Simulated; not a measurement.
# BiSb (model cell, started as rocksalt type): relaxing the cell for a phonon run

Task: relax BiSb (model cell, started as rocksalt type) tightly.

Calculated with an electronic-structure code; DFT PBE, scalar-relativistic, plane waves, PAW.

Report form: the programs' logs are mostly left out.

The structure was built from a prototype and need not be the compound's stable phase.

## Step 1: The starting structure

Symmetry: Fm-3m, No. 225, cubic system. Conventional cell: a = 6.200 Å, b = 6.200 Å, c = 6.200 Å, α = 90.00°, β = 90.00°, γ = 90.00°. Nearest to Sb lie 6 Bi at 3.10 Å. Bi has 6 Sb at 3.10 Å nearest. Farther neighbours are not listed.

## Step 2: A coarse first look

A quick single point on a coarse mesh tells whether the cell has a gap and how far it is from rest, which sets the k mesh and smearing that follow.

The input, input.yaml:

```yaml
crystal:
  lattice:
    - [0.0, 3.1, 3.1]
    - [3.1, 0.0, 3.1]
    - [3.1, 3.1, 0.0]
  atoms:
    - { symbol: Sb, position: [0.0, 0.0, 0.0] }
    - { symbol: Bi, position: [0.5, 0.5, 0.5] }
kpoints:
  mp_grid: { grid: [6, 6, 6] }
hamiltonian:
  xc: pbe
scf:
  occupations: { method: gaussian, width: 0.1 }
output:
  forces: true
  stress: true
  eigenvalues: true
```

Run with:

```sh
> dft run input.yaml --threads 4 --pin off --max-ram 7168MiB --backend cpu --events-out ev --progress --plain --runs-dir out
```

Elapsed: 0.45 s, on 4 threads of Arm Neoverse V2, shared host; peak memory 0.31 GiB; 1.3 s of CPU time.

Numbers from this step:

```yaml
pressure: 6.062 GPa
volume_per_atom: 29.79 Å³
gap_on_the_k_mesh: 0 eV
```

The coarse mesh shows no gap and a pressure of 6.1 GPa.

## Step 3: Bringing the structure to rest

Harmonic phonons are second derivatives at a point where the forces vanish, and they are wanted at zero stress, so atoms and cell are relaxed first.

input.yaml, the sections that differ from step 2:

```yaml
kpoints:
  mp_grid: { grid: [12, 12, 12] }
relax:
  adjacent_minimum: "off"
  f_tol: 0.005
  max_steps: 80
  cell: { stress_tol: 0.05 }
# crystal, hamiltonian, scf, output: as in step 2
```

Elapsed: 5.5 s, on 4 threads; peak memory 0.41 GiB.

The steps of the relaxation:

| step | energy less that of the first step (eV) | largest force component (eV/Å) | pressure (GPa) | volume (Å³) |
| --- | --- | --- | --- | --- |
| 1 | 0.0000 | 0.0000 | 5.92 | 59.58 |
| 2 | -0.0727 | 0.0000 | -2.25 | 68.73 |
| 3 | -0.0970 | 0.0000 | -0.40 | 65.94 |
| 4 | -0.0977 | 0.0000 | 0.04 | 65.37 |
| 5* | -0.0987 | 0.0000 | 0.03 | 65.37 |

Relaxation steps marked * repeat the geometry before them on a plane-wave basis chosen anew for their cell, so energy and pressure can jump there.

The run keeps the 48 symmetry operations that it works with, so distortions that break them were not tested.

| conventional cell, symmetrised | before | after | change |
| --- | --- | --- | --- |
| a (Å) | 6.200 | 6.395 | +3.1 % |
| b (Å) | 6.200 | 6.395 | +3.1 % |
| c (Å) | 6.200 | 6.395 | +3.1 % |
| volume (Å³/atom) | 29.79 | 32.69 | +9.7 % |

The relaxed structure:

```xyz
2
Lattice="0.0000 3.1974 3.1974 3.1974 0.0000 3.1974 3.1974 3.1974 0.0000" Properties=species:S:1:pos:R:3 pbc="T T T"
Sb    0.0000    0.0000    0.0000
Bi    3.1974    3.1974    3.1974
```

This step gave:

- pressure: 0.02670 GPa
- volume per atom: 32.69 Å³

In this step the volume went from 29.79 to 32.69 Å³/atom.

## Step 4: Bringing the structure to rest

The relaxation is repeated from its end on the same settings, as a check that it has come to rest.

Changes to input.yaml since step 3:

```diff
@@ -2,5 +2,5 @@
   lattice:
-    - [0.0, 3.1, 3.1]
-    - [3.1, 0.0, 3.1]
-    - [3.1, 3.1, 0.0]
+    - [0.0, 3.1973533563, 3.1973533563]
+    - [3.1973533563, 0.0, 3.1973533563]
+    - [3.1973533563, 3.1973533563, 0.0]
   atoms:
```

Wall time 2.9 s (4 threads); peak memory 0.41 GiB.

Little changed from the start: no atom moved by 0.005 Å and no cell edge by 0.1 %.

In this step the volume went from 32.69 to 32.69 Å³/atom.

## Step 5: Tight relaxation

Phonons need a cell at rest on their own settings, so the relaxation is repeated with tight tolerances on forces and stress on the k mesh and occupations of the first response run.

input.yaml, the sections that differ from step 4:

```yaml
scf:
  occupations: { method: methfessel_paxton, width: 0.2 }
relax:
  adjacent_minimum: "off"
  f_tol: 0.001
  max_steps: 60
  cell: { stress_tol: 0.01 }
# crystal, kpoints, hamiltonian, output: as in step 4
```

Wall time 4 s (4 threads); peak memory 0.41 GiB.

Little changed from the start: no atom moved by 0.005 Å and no cell edge by 0.1 %.

Numbers from this step:

```yaml
pressure: -0.007842 GPa
volume_per_atom: 32.70 Å³
```

The forces vanish by symmetry and the pressure is -0.008 GPa, within the tolerances set. The cell now holds 32.70 Å³/atom.

## Step 6: What came out

| Property | Result |
| --- | --- |
| space group after relaxation (within 0.01 Å) | Fm-3m |
| lattice constant a | 6.396 Å |
| lattice constant b | 6.396 Å |
| lattice constant c | 6.396 Å |
| volume per atom | 32.7 Å³ |

The forces vanish by symmetry and the pressure is -0.008 GPa, within the tolerances set. The cell now holds 32.70 Å³/atom. The relaxation keeps the symmetry of its start, so it says nothing on stability against lower symmetry. Spin-orbit coupling is left out, which can matter for the heavy elements here. The starting cell was built on a prototype and not taken from a measurement, so the phase need not exist.

[Logs are printed without paths, hosts, clocks, repeated set-up lines and the standing remarks that a program may print on its own settings, such as how far it seeks lower states.]

[Hosts, paths, dates, database ids (printed as entryN), source tags and the programs' standing remarks are cut or masked in the printed files.]
